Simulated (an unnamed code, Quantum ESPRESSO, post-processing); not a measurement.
# 1T-TiSe2, layer by layer, part 3 of 8

What does each added layer of 1T-TiSe2 bring in screening, and what does it do to the gap?

Quantum ESPRESSO 7.5; plane-wave DFT, PBE, GBRV ultrasoft pseudopotentials; geometry by the unnamed code with PAW datasets.

So far. Step 5 (Self-consistent run, 1 layer: field 0.1 V/Å): By band count these two levels touch or overlap: there is no gap, and they are no band edges. Step 6 (Potential by pp.x, 1 layer): The slope in the vacuum is 0.100 eV/Å for an applied 0.10 V/Å, as it should be.

## 7. Bands along a path, 1 layer: no field

The density is frozen and the levels are solved along a path.

The input, n1.f0.bands.in:

```
&control
  prefix = 'n1.f0.bands'
  outdir = './out'
  pseudo_dir = './pseudo'
  calculation = 'bands'
  tefield = .true.
  dipfield = .true.
/
&system
  ibrav = 0
  nat = 3
  ntyp = 2
  ecutwfc = 40
  ecutrho = 200
  occupations = 'smearing'
  smearing = 'fd'
  degauss = 0.004
  edir = 3
  emaxpos = 0.97
  eopreg = 0.04
  eamp = 0.0
  nbnd = 16
/
&electrons
  conv_thr = 1e-07
  mixing_beta = 0.4
  electron_maxstep = 120
  mixing_mode = 'local-TF'
/
ATOMIC_SPECIES
  Se  78.9710  se_pbe_v1.uspp.F.UPF
  Ti  47.8670  ti_pbe_v1.4.uspp.F.UPF
CELL_PARAMETERS angstrom
  3.53949315990686 0.00000000000000 0.00000000000000
  -1.76974657995343 3.06529099300060 -0.00000000000000
  0.00000000000000 -0.00000000000000 20.40493759120000
ATOMIC_POSITIONS crystal
  Se  0.666666666667 0.333333333333 0.424083632500
  Ti  -0.000000000000 -0.000000000000 0.499999988612
  Se  0.333333333333 0.666666666667 0.575916378888
K_POINTS crystal_b
4
  0.0000000000 0.0000000000 0.0000000000 12
  0.5000000000 0.0000000000 0.0000000000 12
  0.3333333333 0.3333333333 0.0000000000 12
  0.0000000000 0.0000000000 0.0000000000 1
```

Started as:

```sh
> cp -r out/n1.f0.save out/n1.f0.bands.save
> cp out/n1.f0.xml out/n1.f0.bands.xml
> OMP_NUM_THREADS=1 mpirun -n 8 pw.x -nk 8 -in n1.f0.bands.in > n1.f0.bands.out
```

What it wrote:

```text
[banner, memory and clock lines left out]
Program PWSCF v.7.5 starts

          URL

     Presently no symmetry can be used with electric field

     Atomic positions and unit cell read from directory:
     ./out/n1.f0.bands.save/

     G-vector sticks info

     bravais-lattice index     =            0
     lattice parameter (alat)  =       6.6887  a.u.
     unit-cell volume          =    1493.9796 (a.u.)^3
     number of atoms/cell      =            3
     number of atomic types    =            2
     number of electrons       =        24.00
     number of Kohn-Sham states=           16
     kinetic-energy cutoff     =      40.0000  Ry
     charge density cutoff     =     200.0000  Ry
     Exchange-correlation=  SLA  PW   PBX  PBC
                           (   1   4   3   4   0   0   0)

     celldm(1)=   6.688673  celldm(2)=   0.000000  celldm(3)=   0.000000
     celldm(4)=   0.000000  celldm(5)=   0.000000  celldm(6)=   0.000000

     crystal axes: (cart. coord. in units of alat)
               a(1) = (   1.000000   0.000000   0.000000 )
               a(2) = (  -0.500000   0.866025  -0.000000 )
               a(3) = (   0.000000  -0.000000   5.764932 )

     reciprocal axes: (cart. coord. in units 2 pi/alat)
               b(1) = (  1.000000  0.577350  0.000000 )
               b(2) = ( -0.000000  1.154701  0.000000 )
               b(3) = ( -0.000000  0.000000  0.173463 )

     PseudoPot. # 1 for Se read from file:
     ./pseudo/se_pbe_v1.uspp.F.UPF
     Pseudo is Ultrasoft + core correction, Zval =  6.0
     Generated by new atomic code, or converted to UPF format
     Using radial grid of  877 points,  6 beta functions with:
                l(1) =   0
                l(2) =   0
                l(3) =   1
                l(4) =   1
                l(5) =   2
                l(6) =   2
     Q(r) pseudized with  8 coefficients,  rinner =    1.300   1.300   1.300
                                                       1.300   1.300

     PseudoPot. # 2 for Ti read from file:
     ./pseudo/ti_pbe_v1.4.uspp.F.UPF
     Pseudo is Ultrasoft + core correction, Zval = 12.0
     Generated by new atomic code, or converted to UPF format
     Using radial grid of  851 points,  6 beta functions with:
                l(1) =   0
                l(2) =   0
                l(3) =   1
                l(4) =   1
                l(5) =   2
                l(6) =   2
     Q(r) pseudized with  6 coefficients,  rinner =    1.000   1.000   1.000
                                                       1.000   1.000

     atomic species   valence    mass     pseudopotential
     Se                6.00    78.97100     Se( 1.00)
     Ti               12.00    47.86700     Ti( 1.00)

     No symmetry found

   Cartesian axes

     site n.     atom                  positions (alat units)
         1        Se     tau(   1) = (   0.5000000   0.2886751   2.4448133  )
         2        Ti     tau(   2) = (   0.0000000  -0.0000000   2.8824660  )
         3        Se     tau(   3) = (  -0.0000000   0.5773503   3.3201188  )

     number of k points=    37  Fermi-Dirac smearing, width (Ry)=  0.0040
                       cart. coord. in units 2pi/alat
        k(    1) = (   0.0000000   0.0000000   0.0000000), wk =   0.0540541
        k(    2) = (   0.0416667   0.0240563   0.0000000), wk =   0.0540541
        k(    3) = (   0.0833333   0.0481125   0.0000000), wk =   0.0540541
        k(    4) = (   0.1250000   0.0721688   0.0000000), wk =   0.0540541
        k(    5) = (   0.1666667   0.0962250   0.0000000), wk =   0.0540541
        k(    6) = (   0.2083333   0.1202813   0.0000000), wk =   0.0540541
        k(    7) = (   0.2500000   0.1443376   0.0000000), wk =   0.0540541
        k(    8) = (   0.2916667   0.1683938   0.0000000), wk =   0.0540541
        k(    9) = (   0.3333333   0.1924501   0.0000000), wk =   0.0540541
        k(   10) = (   0.3750000   0.2165064   0.0000000), wk =   0.0540541
        k(   11) = (   0.4166667   0.2405626   0.0000000), wk =   0.0540541
        k(   12) = (   0.4583333   0.2646189   0.0000000), wk =   0.0540541
        k(   13) = (   0.5000000   0.2886751   0.0000000), wk =   0.0540541
        k(   14) = (   0.4861111   0.3127314   0.0000000), wk =   0.0540541
        k(   15) = (   0.4722222   0.3367877   0.0000000), wk =   0.0540541
        k(   16) = (   0.4583333   0.3608439   0.0000000), wk =   0.0540541
        k(   17) = (   0.4444444   0.3849002   0.0000000), wk =   0.0540541
        k(   18) = (   0.4305556   0.4089564   0.0000000), wk =   0.0540541
        k(   19) = (   0.4166667   0.4330127   0.0000000), wk =   0.0540541
        k(   20) = (   0.4027778   0.4570690   0.0000000), wk =   0.0540541
        k(   21) = (   0.3888889   0.4811252   0.0000000), wk =   0.0540541
        k(   22) = (   0.3750000   0.5051815   0.0000000), wk =   0.0540541
        k(   23) = (   0.3611111   0.5292377   0.0000000), wk =   0.0540541
        k(   24) = (   0.3472222   0.5532940   0.0000000), wk =   0.0540541
        k(   25) = (   0.3333333   0.5773503   0.0000000), wk =   0.0540541
        k(   26) = (   0.3055556   0.5292377   0.0000000), wk =   0.0540541
        k(   27) = (   0.2777778   0.4811252   0.0000000), wk =   0.0540541
        k(   28) = (   0.2500000   0.4330127   0.0000000), wk =   0.0540541
        k(   29) = (   0.2222222   0.3849002   0.0000000), wk =   0.0540541
        k(   30) = (   0.1944444   0.3367877   0.0000000), wk =   0.0540541
        k(   31) = (   0.1666667   0.2886751   0.0000000), wk =   0.0540541
        k(   32) = (   0.1388889   0.2405626   0.0000000), wk =   0.0540541
        k(   33) = (   0.1111111   0.1924501   0.0000000), wk =   0.0540541
        k(   34) = (   0.0833333   0.1443376   0.0000000), wk =   0.0540541
        k(   35) = (   0.0555556   0.0962250   0.0000000), wk =   0.0540541
        k(   36) = (   0.0277778   0.0481125   0.0000000), wk =   0.0540541
        k(   37) = (   0.0000000   0.0000000   0.0000000), wk =   0.0540541

     Dense  grid:    71141 G-vectors     FFT dimensions: (  32,  32, 180)

     Smooth grid:    51269 G-vectors     FFT dimensions: (  27,  27, 160)

     The potential is recalculated from file :
     ./out/n1.f0.bands.save/charge-density

     negative rho (up, down):  4.303E-03 0.000E+00

     Adding external electric field

     Computed dipole along edir(3) :
        Dipole               -0.0001 Ry au,         -0.0003 Debye
        Dipole field         -0.0000 Ry au,

        Potential amp.        0.0001 Ry
        Total length         37.0174 bohr

     Starting wfcs are   18 randomized atomic wfcs

     Band Structure Calculation
     Davidson diagonalization with overlap

     ethr =  4.17E-10,  avg # of iterations = 47.2

     End of band structure calculation

          k = 0.0000 0.0000 0.0000 (  6401 PWs)   bands (ev):

   -59.1072 -35.3293 -35.3137 -35.3137 -15.0723 -14.1553  -5.9277  -3.6345
    -3.6345  -2.8613  -1.0037  -1.0037  -0.9879  -0.9879  -0.6460   2.0196

          k = 0.0417 0.0241 0.0000 (  6417 PWs)   bands (ev):

   -59.1070 -35.3290 -35.3152 -35.3141 -15.0541 -14.1469  -5.9050  -3.7349
    -3.6293  -2.7791  -1.3563  -1.2607  -0.8649  -0.7405  -0.5349   1.9044

          k = 0.0833 0.0481 0.0000 (  6411 PWs)   bands (ev):

   -59.1067 -35.3281 -35.3195 -35.3151 -15.0001 -14.1218  -5.8377  -3.9562
    -3.6148  -2.6168  -1.8511  -1.5229  -0.8704  -0.5083  -0.3602   1.6354

          k = 0.1250 0.0722 0.0000 (  6393 PWs)   bands (ev):

   -59.1061 -35.3269 -35.3260 -35.3166 -14.9122 -14.0815  -5.7286  -4.2146
    -3.5945  -2.4903  -2.4012  -1.7711  -0.9130  -0.3126  -0.2159   1.3410

          k = 0.1667 0.0962 0.0000 (  6379 PWs)   bands (ev):

   -59.1053 -35.3352 -35.3247 -35.3186 -14.7936 -14.0279  -5.5828  -4.4774
    -3.5742  -3.0296  -2.3816  -1.9944  -0.9806  -0.1655  -0.0999   1.1193

          k = 0.2083 0.1203 0.0000 (  6390 PWs)   bands (ev):

   -59.1045 -35.3455 -35.3225 -35.3210 -14.6491 -13.9641  -5.4114  -4.7308
    -3.6217  -3.5616  -2.3922  -2.1826  -1.0704  -0.0735  -0.0087   1.0338

          k = 0.2500 0.1443 0.0000 (  6378 PWs)   bands (ev):

   -59.1035 -35.3566 -35.3235 -35.3201 -14.4853 -13.8937  -5.2489  -4.9626
    -4.1550  -3.5644  -2.4988  -2.3274  -1.1702  -0.0331   0.0618   1.0972

          k = 0.2917 0.1684 0.0000 (  6364 PWs)   bands (ev):

   -59.1026 -35.3676 -35.3260 -35.3177 -14.3108 -13.8214  -5.3081  -5.0588
    -4.5134  -3.5867  -2.6787  -2.4258  -1.2625  -0.0310   0.1212   1.2705

          k = 0.3333 0.1925 0.0000 (  6360 PWs)   bands (ev):

   -59.1017 -35.3778 -35.3284 -35.3155 -14.1368 -13.7523  -5.6114  -5.1661
    -4.5197  -3.6254  -2.8893  -2.4826  -1.3388  -0.0501   0.1728   1.4999

          k = 0.3750 0.2165 0.0000 (  6372 PWs)   bands (ev):

   -59.1010 -35.3865 -35.3304 -35.3136 -13.9765 -13.6920  -5.9465  -5.3063
    -4.3651  -3.6710  -3.0855  -2.5093  -1.3993  -0.0757   0.2130   1.7367

          k = 0.4167 0.2406 0.0000 (  6374 PWs)   bands (ev):

   -59.1004 -35.3933 -35.3319 -35.3121 -13.8448 -13.6459  -6.2268  -5.4044
    -4.2191  -3.7125  -3.2313  -2.5186  -1.4451  -0.0983   0.2382   1.8721

          k = 0.4583 0.2646 0.0000 (  6394 PWs)   bands (ev):

   -59.1001 -35.3975 -35.3329 -35.3112 -13.7564 -13.6181  -6.4088  -5.4607
    -4.1297  -3.7408  -3.3100  -2.5204  -1.4750  -0.1130   0.2496   1.8903

          k = 0.5000 0.2887 0.0000 (  6398 PWs)   bands (ev):

   -59.0999 -35.3989 -35.3332 -35.3109 -13.7246 -13.6094  -6.4716  -5.4790
    -4.1020  -3.7509  -3.3320  -2.5204  -1.4857  -0.1181   0.2524   1.8966

          k = 0.4861 0.3127 0.0000 (  6396 PWs)   bands (ev):

   -59.0999 -35.3987 -35.3336 -35.3108 -13.7219 -13.6082  -6.4633  -5.4766
    -4.0998  -3.7626  -3.3303  -2.5887  -1.4367  -0.1164   0.2486   1.8632

          k = 0.4722 0.3368 0.0000 (  6392 PWs)   bands (ev):

   -59.0999 -35.3981 -35.3349 -35.3107 -13.7136 -13.6049  -6.4383  -5.4693
    -4.0938  -3.7949  -3.3281  -2.7621  -1.3192  -0.1109   0.2373   1.7737

          k = 0.4583 0.3608 0.0000 (  6370 PWs)   bands (ev):

   -59.0998 -35.3970 -35.3369 -35.3106 -13.7003 -13.5996  -6.3968  -5.4577
    -4.0866  -3.8409  -3.3316  -2.9902  -1.1767  -0.1012   0.2187   1.6521

          k = 0.4444 0.3849 0.0000 (  6378 PWs)   bands (ev):

   -59.0997 -35.3955 -35.3396 -35.3104 -13.6826 -13.5925  -6.3392  -5.4426
    -4.0845  -3.8937  -3.3463  -3.2376  -1.0324  -0.0867   0.1932   1.5222

          k = 0.4306 0.4090 0.0000 (  6390 PWs)   bands (ev):

   -59.0996 -35.3937 -35.3429 -35.3101 -13.6612 -13.5840  -6.2658  -5.4250
    -4.1036  -3.9473  -3.4724  -3.3754  -0.8954  -0.0678   0.1614   1.4022

          k = 0.4167 0.4330 0.0000 (  6390 PWs)   bands (ev):

   -59.0995 -35.3915 -35.3467 -35.3099 -13.6374 -13.5746  -6.1772  -5.4066
    -4.1801  -3.9971  -3.6486  -3.4193  -0.7689  -0.0463   0.1244   1.3049

          k = 0.4028 0.4571 0.0000 (  6390 PWs)   bands (ev):

   -59.0994 -35.3890 -35.3509 -35.3096 -13.6124 -13.5647  -6.0741  -5.3888
    -4.3440  -4.0394  -3.7303  -3.4753  -0.6538  -0.0255   0.0839   1.2390

          k = 0.3889 0.4811 0.0000 (  6394 PWs)   bands (ev):

   -59.0993 -35.3862 -35.3553 -35.3093 -13.5878 -13.5550  -5.9574  -5.3738
    -4.5613  -4.0718  -3.7468  -3.5387  -0.5511  -0.0096   0.0423   1.2096

          k = 0.3750 0.5052 0.0000 (  6382 PWs)   bands (ev):

   -59.0992 -35.3831 -35.3599 -35.3091 -13.5655 -13.5461  -5.8279  -5.3630
    -4.7896  -4.0932  -3.7380  -3.6024  -0.4630  -0.0019   0.0038   1.2184

          k = 0.3611 0.5292 0.0000 (  6383 PWs)   bands (ev):

   -59.0991 -35.3798 -35.3644 -35.3089 -13.5473 -13.5387  -5.6869  -5.3578
    -5.0077  -4.1043  -3.7231  -3.6583  -0.3944  -0.0255  -0.0035   1.2628

          k = 0.3472 0.5533 0.0000 (  6383 PWs)   bands (ev):

   -59.0990 -35.3762 -35.3687 -35.3087 -13.5353 -13.5335  -5.5357  -5.3586
    -5.2049  -4.1080  -3.7114  -3.6967  -0.3522  -0.0375  -0.0133   1.3368

          k = 0.3333 0.5774 0.0000 (  6369 PWs)   bands (ev):

   -59.0990 -35.3726 -35.3726 -35.3087 -13.5316 -13.5309  -5.3863  -5.3650
    -5.3645  -4.1086  -3.7090  -3.7085  -0.3394  -0.0287  -0.0287   1.4319

          k = 0.3056 0.5292 0.0000 (  6391 PWs)   bands (ev):

   -59.0991 -35.3789 -35.3650 -35.3089 -13.5544 -13.5376  -5.6198  -5.3865
    -5.0357  -4.1035  -3.7462  -3.6396  -0.3678  -0.0671   0.0166   1.2396

          k = 0.2778 0.4811 0.0000 (  6383 PWs)   bands (ev):

   -59.0994 -35.3824 -35.3573 -35.3096 -13.6267 -13.5616  -5.7179  -5.4035
    -4.6863  -4.0630  -3.8536  -3.4705  -0.4199  -0.1069   0.0496   1.0951

          k = 0.2500 0.4330 0.0000 (  6367 PWs)   bands (ev):

   -59.0999 -35.3825 -35.3497 -35.3109 -13.7499 -13.6047  -5.6655  -5.3939
    -4.3555  -4.0204  -3.9581  -3.2417  -0.4959  -0.1459   0.0816   1.0086

          k = 0.2222 0.3849 0.0000 (  6369 PWs)   bands (ev):

   -59.1007 -35.3791 -35.3426 -35.3128 -13.9164 -13.6657  -5.4765  -5.3409
    -4.2889  -4.0008  -3.7804  -2.9827  -0.5994  -0.1847   0.1373   0.9712

          k = 0.1944 0.3368 0.0000 (  6379 PWs)   bands (ev):

   -59.1016 -35.3724 -35.3360 -35.3151 -14.1119 -13.7407  -5.2355  -5.2065
    -4.4775  -3.7635  -3.5338  -2.7201  -0.7034  -0.2209   0.1895   0.9919

          k = 0.1667 0.2887 0.0000 (  6373 PWs)   bands (ev):

   -59.1026 -35.3630 -35.3302 -35.3177 -14.3194 -13.8241  -5.0942  -5.0760
    -4.4215  -3.5830  -3.2287  -2.4864  -0.7801  -0.2446   0.1873   1.0988

          k = 0.1389 0.2406 0.0000 (  6387 PWs)   bands (ev):

   -59.1037 -35.3520 -35.3254 -35.3203 -14.5224 -13.9092  -5.2621  -4.8659
    -4.0185  -3.4433  -2.8831  -2.3199  -0.8210  -0.2456   0.1178   1.2870

          k = 0.1111 0.1925 0.0000 (  6385 PWs)   bands (ev):

   -59.1048 -35.3406 -35.3237 -35.3207 -14.7065 -13.9892  -5.4759  -4.6128
    -3.6801  -3.1611  -2.5426  -2.2303  -0.8346  -0.2449   0.0040   1.2410

          k = 0.0833 0.1443 0.0000 (  6393 PWs)   bands (ev):

   -59.1058 -35.3299 -35.3258 -35.3178 -14.8607 -14.0581  -5.6646  -4.3285
    -3.6075  -2.6012  -2.4324  -2.0199  -0.8348  -0.3097  -0.1363   1.3143

          k = 0.0556 0.0962 0.0000 (  6401 PWs)   bands (ev):

   -59.1065 -35.3277 -35.3213 -35.3155 -14.9764 -14.1109  -5.8082  -4.0322
    -3.6125  -2.5665  -1.9821  -1.6662  -0.8337  -0.4746  -0.3031   1.5667

          k = 0.0278 0.0481 0.0000 (  6405 PWs)   bands (ev):

   -59.1070 -35.3289 -35.3157 -35.3142 -15.0481 -14.1440  -5.8975  -3.7640
    -3.6278  -2.7560  -1.4159  -1.3163  -0.8490  -0.7119  -0.5058   1.8716

          k = 0.0000 0.0000 0.0000 (  6401 PWs)   bands (ev):

   -59.1072 -35.3293 -35.3137 -35.3137 -15.0723 -14.1553  -5.9277  -3.6345
    -3.6345  -2.8613  -1.0037  -1.0037  -0.9879  -0.9879  -0.6460   2.0196

     XML data file, pseudopotentials, collected wavefunctions

```

Hardware: 8 MPI ranks of Arm Neoverse V1, shared host.

This step gave:

| Property | Result |
| --- | --- |
| dipole along the normal | -6.25e-5 e·Å |
| valence top, on the run's zero | -1.004 eV |
| conduction bottom, on the run's zero | -1.486 eV |

Band numbers count within the set of bands kept for display. The electronic bands at the labelled points (eV, zero at the Fermi level; # counts the bands kept):

| point | #3 | #4 | #5 | #6 | #7 | #8 | #9 | #10 |
| --- | --- | --- | --- | --- | --- | --- | --- | --- |
| Γ | -2.15 | -1.38 | 0.48 | 0.48 | 0.50 | 0.50 | 0.84 | 3.50 |
| halfway | -2.67 | -2.08 | -1.01 | -0.84 | 0.31 | 1.45 | 1.55 | 2.58 |
| M | -2.62 | -2.27 | -1.85 | -1.04 | 0.00 | 1.37 | 1.74 | 3.38 |
| halfway | -2.70 | -2.51 | -2.16 | -1.94 | 0.71 | 1.44 | 1.61 | 2.79 |
| K | -3.88 | -2.62 | -2.23 | -2.22 | 1.14 | 1.46 | 1.46 | 2.92 |
| halfway | -2.94 | -2.10 | -1.74 | -1.00 | 0.70 | 1.24 | 1.67 | 2.58 |
| Γ | -2.15 | -1.38 | 0.48 | 0.48 | 0.50 | 0.50 | 0.84 | 3.50 |

The electronic bands as a text plot (rows in eV, shown from -5.0 to 2.5 only):

```
    2.3 |                                       **
    2.0 |
    1.7 |         ********************      ************
    1.4 |    ***********************************************
    1.1 | *****                      ***********          ******
    0.7 |****                      **           *****************
    0.4 |*   *******            ***                             *
    0.1 | **        ************                              **
   -0.2 |   ***                                             **
   -0.5 |   *  **                                         ****
   -0.8 |    *********                                ******
   -1.1 |   ***   *************                   ****  ******
   -1.4 |***   **     **       **               **    **      ***
   -1.7 |               **********            **    **  **
   -2.0 |****************         ******  ****    ***************
   -2.4 | ***            ********** ****************          **
   -2.7 |    **   **     *************************    **    **
   -3.0 |      **   *****           **        **  ****    **
   -3.3 |        *                    *     **        ****
   -3.6 |         ******               ** **      ****
   -3.9 |        *****  ****************************  ****
   -4.2 |   *****     **              **  ******          ****
   -4.5 |***            *           **                        ***
   -4.8 |                ***********
         Γ                   M           K                      Γ
```

By band count these two levels touch or overlap: there is no gap, and they are no band edges.

## 8. Polarisability from the dipole between 0 and 0.1 V/A, 1 layer

Read from the output:

* change of slope in the vacuum: 0.09999 eV/Å
* polarisability a cell: 4.605 Å³
* sheet polarisability 4πα/A: 5.334 Å

Table of change of the potential energy, second field less first by z:

| z (Å) | change of the potential energy, second field less first (eV) |
| --- | --- |
| 0.0 | -0.376 |
| 0.5 | -0.703 |
| 1.0 | -0.653 |
| 1.5 | -0.603 |
| 2.0 | -0.553 |
| 2.5 | -0.503 |
| 3.0 | -0.453 |
| 3.5 | -0.403 |
| 4.0 | -0.353 |
| 4.5 | -0.303 |
| 5.0 | -0.253 |
| 5.5 | -0.203 |
| 6.0 | -0.154 |
| 6.5 | -0.107 |
| 7.0 | -0.0636 |
| 7.5 | -0.0301 |
| 8.0 | -0.0118 |
| 8.5 | -0.00495 |
| 9.0 | -0.00234 |
| 9.5 | -0.00239 |
| 10.0 | -0.00119 |
| 10.5 | 0.00168 |
| 11.0 | 0.00230 |
| 11.5 | 0.00273 |
| 12.0 | 0.00600 |
| 12.5 | 0.0144 |
| 13.0 | 0.0361 |
| 13.5 | 0.0723 |
| 14.0 | 0.117 |
| 14.5 | 0.165 |
| 15.0 | 0.214 |
| 15.5 | 0.264 |
| 16.0 | 0.314 |
| 16.5 | 0.364 |
| 17.0 | 0.414 |
| 17.5 | 0.464 |
| 18.0 | 0.514 |
| 18.5 | 0.564 |
| 19.0 | 0.614 |
| 19.5 | 0.664 |
| 20.0 | 0.331 |

[end of part 3 of 8]

[Logs are printed without paths, hosts, clocks, repeated set-up lines and the standing remarks that a program may print on its own settings, such as how far it seeks lower states.]

[Hosts, paths, dates, database ids (printed as entryN), source tags and the programs' standing remarks are cut or masked in the printed files.]

[Maps of the electrostatic potential energy from the unnamed code leave out the sawtooth potential of an applied field or a dipole correction, so their vacuum need not be flat; planar profiles and work functions include it.]
